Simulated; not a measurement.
# Simulated STM of Nb(110)-(2x2)-Na surface alloy

Aim: Tersoff-Hamann images and vacuum spectra of Nb(110)-(2x2)-Na surface alloy.

Calculated with an electronic-structure code; plane-wave DFT, PBEsol, built-in PAW, in the first sound run; inputs show where later runs differ.

Report form: the programs' logs are mostly left out.

**1. Starting point**

The cell holds 16 atoms: 15 Nb and 1 Na. Cell: a = 5.716 Å, b = 5.716 Å, c = 24.332 Å, α = 90.0°, β = 90.0°, γ = 70.5°. Vacuum lies along c.

Coordinates:

```cif
data_structure
_symmetry_space_group_name_H-M 'P 1'
_symmetry_Int_Tables_number 1
_cell_length_a 5.7158
_cell_length_b 5.7158
_cell_length_c 24.3324
_cell_angle_alpha 90.000
_cell_angle_beta 90.000
_cell_angle_gamma 70.529
_cell_volume 749.47
loop_
_atom_site_label
_atom_site_type_symbol
_atom_site_fract_x
_atom_site_fract_y
_atom_site_fract_z
_atom_site_occupancy
Nb1 Nb 0.00000 0.00000 0.34933 1
Nb2 Nb 0.00000 0.50000 0.34933 1
Nb3 Nb 0.50000 0.00000 0.34933 1
Nb4 Nb 0.50000 0.50000 0.34933 1
Nb5 Nb 0.25000 0.25000 0.44523 1
Nb6 Nb 0.25000 0.75000 0.44523 1
Nb7 Nb 0.75000 0.25000 0.44523 1
Nb8 Nb 0.75000 0.75000 0.44523 1
Nb9 Nb 0.00000 0.00000 0.54113 1
Nb10 Nb 0.00000 0.50000 0.54113 1
Nb11 Nb 0.50000 0.00000 0.54113 1
Nb12 Nb 0.50000 0.50000 0.54113 1
Nb13 Nb 0.25000 0.25000 0.63703 1
Nb14 Nb 0.25000 0.75000 0.63703 1
Nb15 Nb 0.75000 0.25000 0.63703 1
Na16 Na 0.75000 0.75000 0.65067 1
```

**2. Relaxing the slab**

The structure is relaxed first, because levels and dipoles at a surface follow the positions of the outer atoms.

File input.yaml:

```yaml
crystal:
  lattice:
    - [5.715767665, 0.0, 0.0]
    - [1.9052558883, 5.3888774341, 0.0]
    - [0.0, 0.0, 24.3323571337]
  atoms:
    - { symbol: Nb, position: [0.0, 0.0, 0.3493290828] }
    - { symbol: Nb, position: [0.0, 0.5, 0.3493290828] }
    - { symbol: Nb, position: [0.5, 0.0, 0.3493290828] }
    - { symbol: Nb, position: [0.5, 0.5, 0.3493290828] }
    - { symbol: Nb, position: [0.25, 0.25, 0.4452282333] }
    - { symbol: Nb, position: [0.25, 0.75, 0.4452282333] }
    - { symbol: Nb, position: [0.75, 0.25, 0.4452282333] }
    - { symbol: Nb, position: [0.75, 0.75, 0.4452282333] }
    - { symbol: Nb, position: [0.0, 0.0, 0.5411273837] }
    - { symbol: Nb, position: [0.0, 0.5, 0.5411273837] }
    - { symbol: Nb, position: [0.5, 0.0, 0.5411273837] }
    - { symbol: Nb, position: [0.5, 0.5, 0.5411273837] }
    - { symbol: Nb, position: [0.25, 0.25, 0.6370265342] }
    - { symbol: Nb, position: [0.25, 0.75, 0.6370265342] }
    - { symbol: Nb, position: [0.75, 0.25, 0.6370265342] }
    - { symbol: Na, position: [0.75, 0.75, 0.6506709172] }
kpoints:
  mp_grid: { grid: [5, 5, 1] }
hamiltonian:
  xc: pbesol
scf:
  occupations: { method: fermi_dirac, width: 0.1 }
  convergence: { dr2_threshold: 1.0e-08 }
efield:
  axis: 3
  dipole_correction: true
  ramp_position: 0.97
  ramp_width: 0.06
relax:
  f_tol: 0.015
  max_steps: 90
  constraints: [{ sites: [0, 1, 2, 3, 4, 5, 6, 7] }]
output:
  write_potential: true
  write_density: true
  volumetric_format: npy
```

The run is started by

```bash
> dft run input.yaml --threads 4 --pin off --max-ram 12288MiB --backend cpu --events-out ev --progress --plain --runs-dir out
```

The job ended after 1.9 min (4 threads of Intel Xeon Platinum 8488C (Sapphire Rapids), shared host; peak memory 2.2 GiB; 7.4 min of CPU time).

Step by step:

| step | energy less that of the first step (eV) | largest force component (eV/Å) |
| --- | --- | --- |
| 1 | 0.0000 | 1.6395 |
| 2 | -0.6822 | 0.8316 |
| 3 | -1.0028 | 0.6226 |
| 4 | -1.1356 | 0.4052 |
| 5 | -1.1987 | 0.2069 |
| 6 | -1.2248 | 0.0799 |
| 7 | -1.2273 | 0.0352 |
| 8 | -1.2276 | 0.0022 |

Forces are held to the 4 operations that the run works with; a distortion that breaks them can't arise in this run.

The atoms that moved most (Å):

| atom | dx | dy | dz | length |
| --- | --- | --- | --- | --- |
| Na16 | 0.000 | 0.000 | 0.936 | 0.936 |
| Nb14 | 0.000 | 0.000 | -0.367 | 0.367 |
| Nb15 | 0.000 | 0.000 | -0.367 | 0.367 |
| Nb13 | 0.000 | 0.000 | -0.174 | 0.174 |
| Nb9 | 0.022 | 0.016 | -0.095 | 0.099 |
| Nb12 | -0.022 | -0.016 | -0.095 | 0.099 |
| Nb10 | -0.003 | 0.004 | 0.055 | 0.055 |
| Nb11 | 0.003 | -0.004 | 0.055 | 0.055 |

Numbers from this step:

* energy at zero smearing: -68897.9178 eV
* work function, upper face: 3.208 eV
* work function, lower face: 4.639 eV
* dipole along the normal: 0.2437 e·Å
* step between the vacuum levels: -1.432 eV

The relaxation took 8 steps and lowered the energy by 1.2 eV; the largest force on the free atoms ends at 0.0022 eV/Å.

The work function of the upper face is 3.21 eV.

**3. Images and spectra**

This step: plane-wave DFT, PBEsol, built-in PAW; Tersoff-Hamann images.

In the Tersoff-Hamann model the current follows the density of the states between the Fermi level and the bias, at the tip's place. That density is a faint tail, so the mesh is dense, empty bands are added and converged tightly, and narrow windows give the spectrum.

File input.yaml:

```yaml
crystal:
  lattice:
    - [5.715767665, 0.0, 0.0]
    - [1.9052558883, 5.3888774341, 0.0]
    - [0.0, 0.0, 24.3323571337]
  atoms:
    - { symbol: Nb, position: [0.0, 0.0, 0.3493290828] }
    - { symbol: Nb, position: [0.0, 0.5, 0.3493290828] }
    - { symbol: Nb, position: [0.5, 0.0, 0.3493290828] }
    - { symbol: Nb, position: [0.5, 0.5, 0.3493290828] }
    - { symbol: Nb, position: [0.25, 0.25, 0.4452282333] }
    - { symbol: Nb, position: [0.25, 0.75, 0.4452282333] }
    - { symbol: Nb, position: [0.75, 0.25, 0.4452282333] }
    - { symbol: Nb, position: [0.75, 0.75, 0.4452282333] }
    - { symbol: Nb, position: [0.0029329854, 0.0029329854, 0.5372139798] }
    - { symbol: Nb, position: [-0.0006805325, 0.5006805325, 0.5433845635] }
    - { symbol: Nb, position: [0.5006805325, -0.0006805325, 0.5433845635] }
    - { symbol: Nb, position: [0.4970670146, 0.4970670146, 0.5372139798] }
    - { symbol: Nb, position: [0.25, 0.25, 0.629859262] }
    - { symbol: Nb, position: [0.25, 0.75, 0.6219489546] }
    - { symbol: Nb, position: [0.75, 0.25, 0.6219489546] }
    - { symbol: Na, position: [0.75, 0.75, 0.689129058] }
kpoints:
  mp_grid: { grid: [12, 12, 1] }
hamiltonian:
  xc: pbesol
scf:
  occupations: { method: fermi_dirac, width: 0.05 }
  convergence: { dr2_threshold: 1.0e-09 }
  n_extra_bands: 31
efield:
  axis: 3
  dipole_correction: true
  ramp_position: 0.97
  ramp_width: 0.06
output:
  band_densities:
    - { e_range: [-0.1, 0] }
    - { e_range: [-0.5, 0] }
    - { e_range: [-1.0, 0] }
    - { e_range: [0, 0.1] }
    - { e_range: [0, 0.5] }
    - { e_range: [0, 1.0] }
    - { e_range: [-2.0, -1.8] }
    - { e_range: [-1.8, -1.6] }
    - { e_range: [-1.6, -1.4] }
    - { e_range: [-1.4, -1.2] }
    - { e_range: [-1.2, -1.0] }
    - { e_range: [-1.0, -0.8] }
    - { e_range: [-0.8, -0.6] }
    - { e_range: [-0.6, -0.4] }
    - { e_range: [-0.4, -0.2] }
    - { e_range: [-0.2, 0.0] }
    - { e_range: [0.0, 0.2] }
    - { e_range: [0.2, 0.4] }
    - { e_range: [0.4, 0.6] }
    - { e_range: [0.6, 0.8] }
    - { e_range: [0.8, 1.0] }
    - { e_range: [1.0, 1.2] }
    - { e_range: [1.2, 1.4] }
    - { e_range: [1.4, 1.6] }
    - { e_range: [1.6, 1.8] }
    - { e_range: [1.8, 2.0] }
  band_residual_tolerance: 0.0001
  dos: { projected: true, e_range: [-5, 4] }
  write_potential: true
  write_density: true
  volumetric_format: npy
```

Elapsed: 2.6 min, on 4 threads; peak memory 5.3 GiB; 10 min of CPU time.

Numbers from this step:

| Property | Result |
| --- | --- |
| energy at zero smearing | -68897.9622 eV |
| work function, upper face | 3.200 eV |
| work function, lower face | 4.652 eV |
| dipole along the normal | 0.2472 e·Å |
| decay constant at -0.1 V | 0.9404 Å⁻¹ |
| decay constant at -0.5 V | 0.9658 Å⁻¹ |
| decay constant at -1 V | 0.9848 Å⁻¹ |
| decay constant at +0.1 V | 0.9389 Å⁻¹ |
| decay constant at +0.5 V | 0.9152 Å⁻¹ |
| decay constant at +1 V | 0.8634 Å⁻¹ |
| step between the vacuum levels | -1.452 eV |

Tip height over the top atom over a1 and a2. Constant current at the density 4.783e-05 e/Å^3, sample bias +0.5 V.

Ten even steps from '0' (3.41 Å) to '9' (3.54 Å):
```
98766554555677899999
99876665666778899999
99887766777788899999
99887777788888999999
88887778888999999999
88777778899999999888
77766778899999998887
66656667899999998877
55545566789999998776
54333455678999988765
43322334567899988765
33211123456788887765
32110012345678887654
32100001235667777665
43100000134567777765
53210000123566777766
54321001123456788876
65432111233567788887
76543322334567889998
87655433345567889999
```
Columns: a1 from 0 to 0.95; rows upwards: a2 from 0 to 0.95.

Tip height over the top atom over a1 and a2. Constant current at the density 1.587e-04 e/Å^3, sample bias +1 V.

Ten even steps from '_' (3.44 Å) to '@' (3.58 Å):
```
==--::::::::----==++**####%%%%####****++
++==--::::::--==++****##%%%%%%%%%%##****
++====--------==++**##%%%%@@@@@@@@%%##**
**++====------==++**##%%%%@@@@@@@@@@%%##
##**++==------==++**####%%@@@@@@@@@@%%##
##**++==------====++**##%%@@@@@@@@@@%%%%
##**++==--------====++**##%%@@@@@@@@%%%%
****++==--::::::--==++****##%%%%%%%%%%##
**++==----::::::::--==++****####%%%%####
++====--::::....::::--==++++**######****
====--::..........::::--====++********++
==--::....______....::::--====++++++++==
--::....__________....::::--==========--
::....____________....::::--------------
::..______________..::::::----------::::
....____________....::--------------::::
....__________....::----==========--::::
::....______....::--====++++++++====--::
::::..........::--====++********++====--
--::::....::::--====++****######**++++==
```
Columns: a1 from 0 to 0.95; rows upwards: a2 from 0 to 0.95.

Tip height over the top atom over a1 and a2. Constant current at the density 1.074e-05 e/Å^3, sample bias -0.1 V.

Ten even steps from '0' (3.32 Å) to '9' (3.65 Å):
```
65433334456778888876
65544444566788998887
76554445567889999988
76554445667899999988
76655455667899999998
76654445567889999998
76554445567889999988
66544444556788899887
65443333456678888877
54432223345667777766
44322122334556666665
43211111233455566554
32110001123345555544
22100000122344454443
21100000112344444443
22100000122344454443
32110001123445555543
33211111234455665554
43322122344566666655
54332223445667777766
```
Columns: a1 from 0 to 0.95; rows upwards: a2 from 0 to 0.95.

Tip height over the top atom over a1 and a2. Constant current at the density 7.174e-05 e/Å^3, sample bias -1 V.

Ten even steps from '_' (3.46 Å) to '@' (3.57 Å):
```
--::..........::--==++**##########**++==
==--::......::::==++**##%%%%%%%%%%##**++
++--::::....::::==++**##%%@@@@@@%%%%##**
++==--::....::::--++**##%%@@@@@@@@%%%%##
**==--::::..::::--==**##%%@@@@@@@@@@%%##
**++--::::....::--==++##%%%%@@@@@@@@%%##
**++==::::....::::--++**##%%%%@@@@@@%%##
**++==::::......::--==++**##%%%%%%%%%%##
++==--::..........::--==++**##########**
++==--::....____....::--==++++********++
==--::::..________....::----====++++++==
--::::..____________....::::------====--
::::....______________....::::::::::::::
....__________________........::::::::..
..__________________....................
__________________......::::::::........
______________....::::::::::::::::::....
..____________..::::----====------::::..
....________..::::--====++++++====----::
::....____....::--==++++********++++==--
```
Columns: a1 from 0 to 0.95; rows upwards: a2 from 0 to 0.95.

Density over a1 and a2. Constant height 3.5 Å over the top atom, sample bias -0.1 V.

Ten even steps from '0' (0.78 × 1e-5 e/Å³) to '9' (1.43 × 1e-5 e/Å³):
```
54332223345677777766
55433333456778888876
65443334456788999887
65543344556789999987
66544344566789999987
65544334556789999987
65443334456788999887
65433333455678888877
54332223345667777776
43322222334556666665
33211111223455565554
32111001123344555443
21100000112334444433
21100000012233344332
21000000012233333332
21000000112233443332
21100000112334444433
32110011123344555443
32211111233455565554
43322222334566666655
```
Columns: a1 from 0 to 0.95; rows upwards: a2 from 0 to 0.95.

The local density of states 4 A over the top atom by energy, zero at the Fermi level; values in e/(Å³ eV):

| energy (eV) | mean over the cell | over Na (atom 16) | over Nb (atom 13) |
| --- | --- | --- | --- |
| -1.90 | 1.6e-6 | 2.8e-6 | 5.7e-7 |
| -1.70 | 1.4e-6 | 2.8e-6 | 9.3e-7 |
| -1.50 | 2.8e-6 | 4.8e-6 | 2.8e-6 |
| -1.30 | 3.3e-6 | 4.5e-6 | 2.8e-6 |
| -1.10 | 8.6e-6 | 1.0e-5 | 8.6e-6 |
| -0.90 | 3.5e-5 | 4.0e-5 | 3.5e-5 |
| -0.70 | 2.6e-5 | 2.8e-5 | 2.5e-5 |
| -0.50 | 1.7e-5 | 1.7e-5 | 1.5e-5 |
| -0.30 | 2.6e-5 | 2.7e-5 | 2.6e-5 |
| -0.10 | 3.1e-5 | 4.0e-5 | 2.3e-5 |
| -0.05 | 4.2e-5 | 5.5e-5 | 3.2e-5 |
| 0.05 | 4.0e-5 | 4.5e-5 | 2.9e-5 |
| 0.10 | 3.7e-5 | 3.8e-5 | 2.9e-5 |
| 0.30 | 3.1e-5 | 3.2e-5 | 2.9e-5 |
| 0.50 | 8.6e-5 | 9.4e-5 | 7.3e-5 |
| 0.70 | 1.1e-4 | 1.3e-4 | 1.0e-4 |
| 0.90 | 7.6e-5 | 8.4e-5 | 7.5e-5 |
| 1.10 | 6.0e-5 | 6.4e-5 | 5.6e-5 |
| 1.30 | 7.3e-5 | 7.4e-5 | 6.3e-5 |
| 1.50 | 1.0e-4 | 1.4e-4 | 7.6e-5 |
| 1.70 | 1.7e-4 | 2.2e-4 | 1.6e-4 |
| 1.90 | 3.6e-4 | 4.4e-4 | 3.5e-4 |

States from 0 to 1 eV. The planar mean of the window's density by height over the top atom:

| height over the top atom (Å) | planar mean of the window's density (e/Å³) |
| --- | --- |
| 1.50 | 0.00396 |
| 1.75 | 0.00274 |
| 2.00 | 0.00187 |
| 2.25 | 0.00126 |
| 2.50 | 8.4e-4 |
| 2.75 | 5.6e-4 |
| 3.00 | 3.7e-4 |
| 3.25 | 2.4e-4 |
| 3.50 | 1.6e-4 |
| 3.75 | 1.0e-4 |
| 4.00 | 6.7e-5 |
| 4.25 | 4.4e-5 |
| 4.50 | 2.8e-5 |
| 4.75 | 1.8e-5 |
| 5.00 | 1.2e-5 |
| 5.25 | 7.5e-6 |
| 5.50 | 4.8e-6 |
| 5.75 | 3.0e-6 |
| 6.00 | 1.9e-6 |
| 6.25 | 1.2e-6 |
| 6.50 | 7.8e-7 |

Projected DOS per atom over height of the atomic layer and energy from the Fermi level. Layers: Nb4 Nb4 Nb4 Nb3 Na from below.

Values in states/eV, 22 rows by 5 columns, each cell a mean:
```
1.54 1.34 1.13 1.35 0.33
1.30 0.99 0.94 1.23 0.22
1.10 0.76 0.84 1.03 0.21
1.31 0.73 0.82 1.15 0.19
1.05 0.61 0.71 1.37 0.14
0.98 0.65 0.72 1.33 0.30
1.09 0.61 0.63 1.16 0.30
1.27 0.84 0.76 1.49 0.21
1.75 1.29 1.13 1.84 0.19
2.34 1.33 1.33 2.06 0.16
1.60 1.07 1.20 1.93 0.28
1.68 1.58 1.28 1.31 0.09
1.34 1.75 1.69 1.34 0.14
0.89 0.85 1.25 1.52 0.13
1.19 1.15 1.22 1.35 0.19
1.25 1.39 1.33 0.95 0.08
0.78 1.37 1.37 0.83 0.07
0.58 1.13 1.19 0.69 0.05
0.23 0.32 0.38 0.28 0.03
0.15 0.16 0.17 0.13 0.03
0.09 0.12 0.12 0.07 0.01
0.04 0.10 0.09 0.03 0.00
```
Columns: height of the atomic layer (Å) from 8.5 to 16.8 (not evenly spaced); rows upwards: energy from the Fermi level (eV) from -4.97 to 2.8.

Band density in the ca plane at fractional y = 0.750, with atoms of Nb and Na within 0.2 Å of it.

Values in units of 1e-2 Å⁻³, 8 rows by 16 columns, each cell a mean:
```
0.5 0.5 0.9 0.9 0.5 0.5 0.3 0.1 0.1 0.1 0.0 0.0 0.0 0.0 0.0 0.0
0.5 0.5 1.8 1.6 0.5 0.3 0.1 0.0 0.1 0.1 0.0 0.0 0.0 0.0 0.0 0.0
0.5 0.5 1.7 1.4 0.5 0.3 0.2 0.1 0.1 0.1 0.0 0.0 0.0 0.0 0.0 0.0
0.6 0.4 0.6 0.8 0.5 0.5 0.4 0.2 0.2 0.1 0.0 0.0 0.0 0.0 0.0 0.0
0.6 0.4 0.6 0.7 0.5 0.5 1.0 0.9 0.4 0.1 0.0 0.0 0.0 0.0 0.0 0.0
0.5 0.5 1.4 1.2 0.5 0.4 1.7 2.8 0.6 0.1 0.0 0.0 0.0 0.0 0.0 0.0
0.5 0.4 1.2 1.0 0.5 0.4 1.7 2.5 0.6 0.1 0.0 0.0 0.0 0.0 0.0 0.0
0.6 0.4 0.5 0.7 0.5 0.5 0.8 0.6 0.4 0.1 0.0 0.0 0.0 0.0 0.0 0.0
```
Columns run along c (16.0 Å, from fractional 0.33 to 0.99 of the cell), rows up along a (5.7 Å). Atoms in or near the plane, at fractional coordinates: Nb at (0.45, 0.25), Nb at (0.45, 0.75), Nb at (0.62, 0.25), Na at (0.69, 0.75).

Band density in the ca plane at fractional y = 0.750, with atoms of Nb and Na within 0.2 Å of it.

Ten steps, logarithmic in the rise over the least value, from '0' (0.00 Å⁻³) to '9' (0.13 Å⁻³), each cell a mean:
```
77765567877667766555444433221100000000000000
76666679987666765544333222211100000000000000
66556789987666665433221232111100000000000000
65556789998666665432210354111100000000000000
66556789987666665433221232111100000000000000
76666679987666765544333222211100000000000000
77765567877667766655444433221100000000000000
77765567777667766666655443221100000000000000
77665568876666667788876543321000000000000000
76666679987666667899997643221000000000000000
66556789988766667899998643221000000000000000
66556789988766667899998643221000000000000000
76666679987666667899997643221000000000000000
77665568876666667788776543321000000000000000
77765567777667766666655443221100000000000000
```
Columns run along c (16.0 Å, from fractional 0.33 to 0.99 of the cell), rows up along a (5.7 Å). Atoms in or near the plane, at fractional coordinates: Nb at (0.45, 0.25), Nb at (0.45, 0.75), Nb at (0.62, 0.25), Na at (0.69, 0.75).

Band density in the ca plane at fractional y = 0.750, with atoms of Nb and Na within 0.2 Å of it.

Values in Å⁻³, 8 rows by 16 columns, each cell a mean:
```
0.07 0.05 0.08 0.09 0.06 0.07 0.03 0.02 0.01 0.01 0.00 0.00 0.00 0.00 0.00 0.00
0.05 0.05 0.16 0.14 0.06 0.05 0.02 0.01 0.01 0.01 0.00 0.00 0.00 0.00 0.00 0.00
0.05 0.05 0.15 0.13 0.06 0.05 0.02 0.01 0.01 0.01 0.00 0.00 0.00 0.00 0.00 0.00
0.08 0.05 0.07 0.08 0.07 0.07 0.04 0.02 0.02 0.01 0.00 0.00 0.00 0.00 0.00 0.00
0.08 0.04 0.08 0.09 0.06 0.06 0.09 0.10 0.04 0.01 0.00 0.00 0.00 0.00 0.00 0.00
0.05 0.04 0.15 0.14 0.06 0.05 0.17 0.25 0.07 0.01 0.00 0.00 0.00 0.00 0.00 0.00
0.05 0.04 0.14 0.13 0.06 0.05 0.15 0.22 0.06 0.01 0.00 0.00 0.00 0.00 0.00 0.00
0.08 0.04 0.07 0.08 0.06 0.06 0.07 0.07 0.03 0.01 0.00 0.00 0.00 0.00 0.00 0.00
```
Columns run along c (16.0 Å, from fractional 0.33 to 0.99 of the cell), rows up along a (5.7 Å). Atoms in or near the plane, at fractional coordinates: Nb at (0.45, 0.25), Nb at (0.45, 0.75), Nb at (0.62, 0.25), Na at (0.69, 0.75).

By hand: a state at energy E under a flat barrier decays with κ = 0.512 √(barrier in eV) Å⁻¹. For the window at +0.1 V the mean barrier is 3.20 − (+0.05) = 3.15 eV, so κ = 0.91 Å⁻¹ for states at the zone centre; the fit gives 0.94 Å⁻¹. It is larger, as for states with momentum along the surface, which decay faster.

Over the biases and setpoints the corrugation runs from 0.11 to 0.33 Å.

(Continued in part 2 of 2.)

[Logs are printed without paths, hosts, clocks, repeated set-up lines and the standing remarks that a program may print on its own settings, such as how far it seeks lower states.]

[Hosts, paths, dates, database ids (printed as entryN), source tags and the programs' standing remarks are cut or masked in the printed files.]
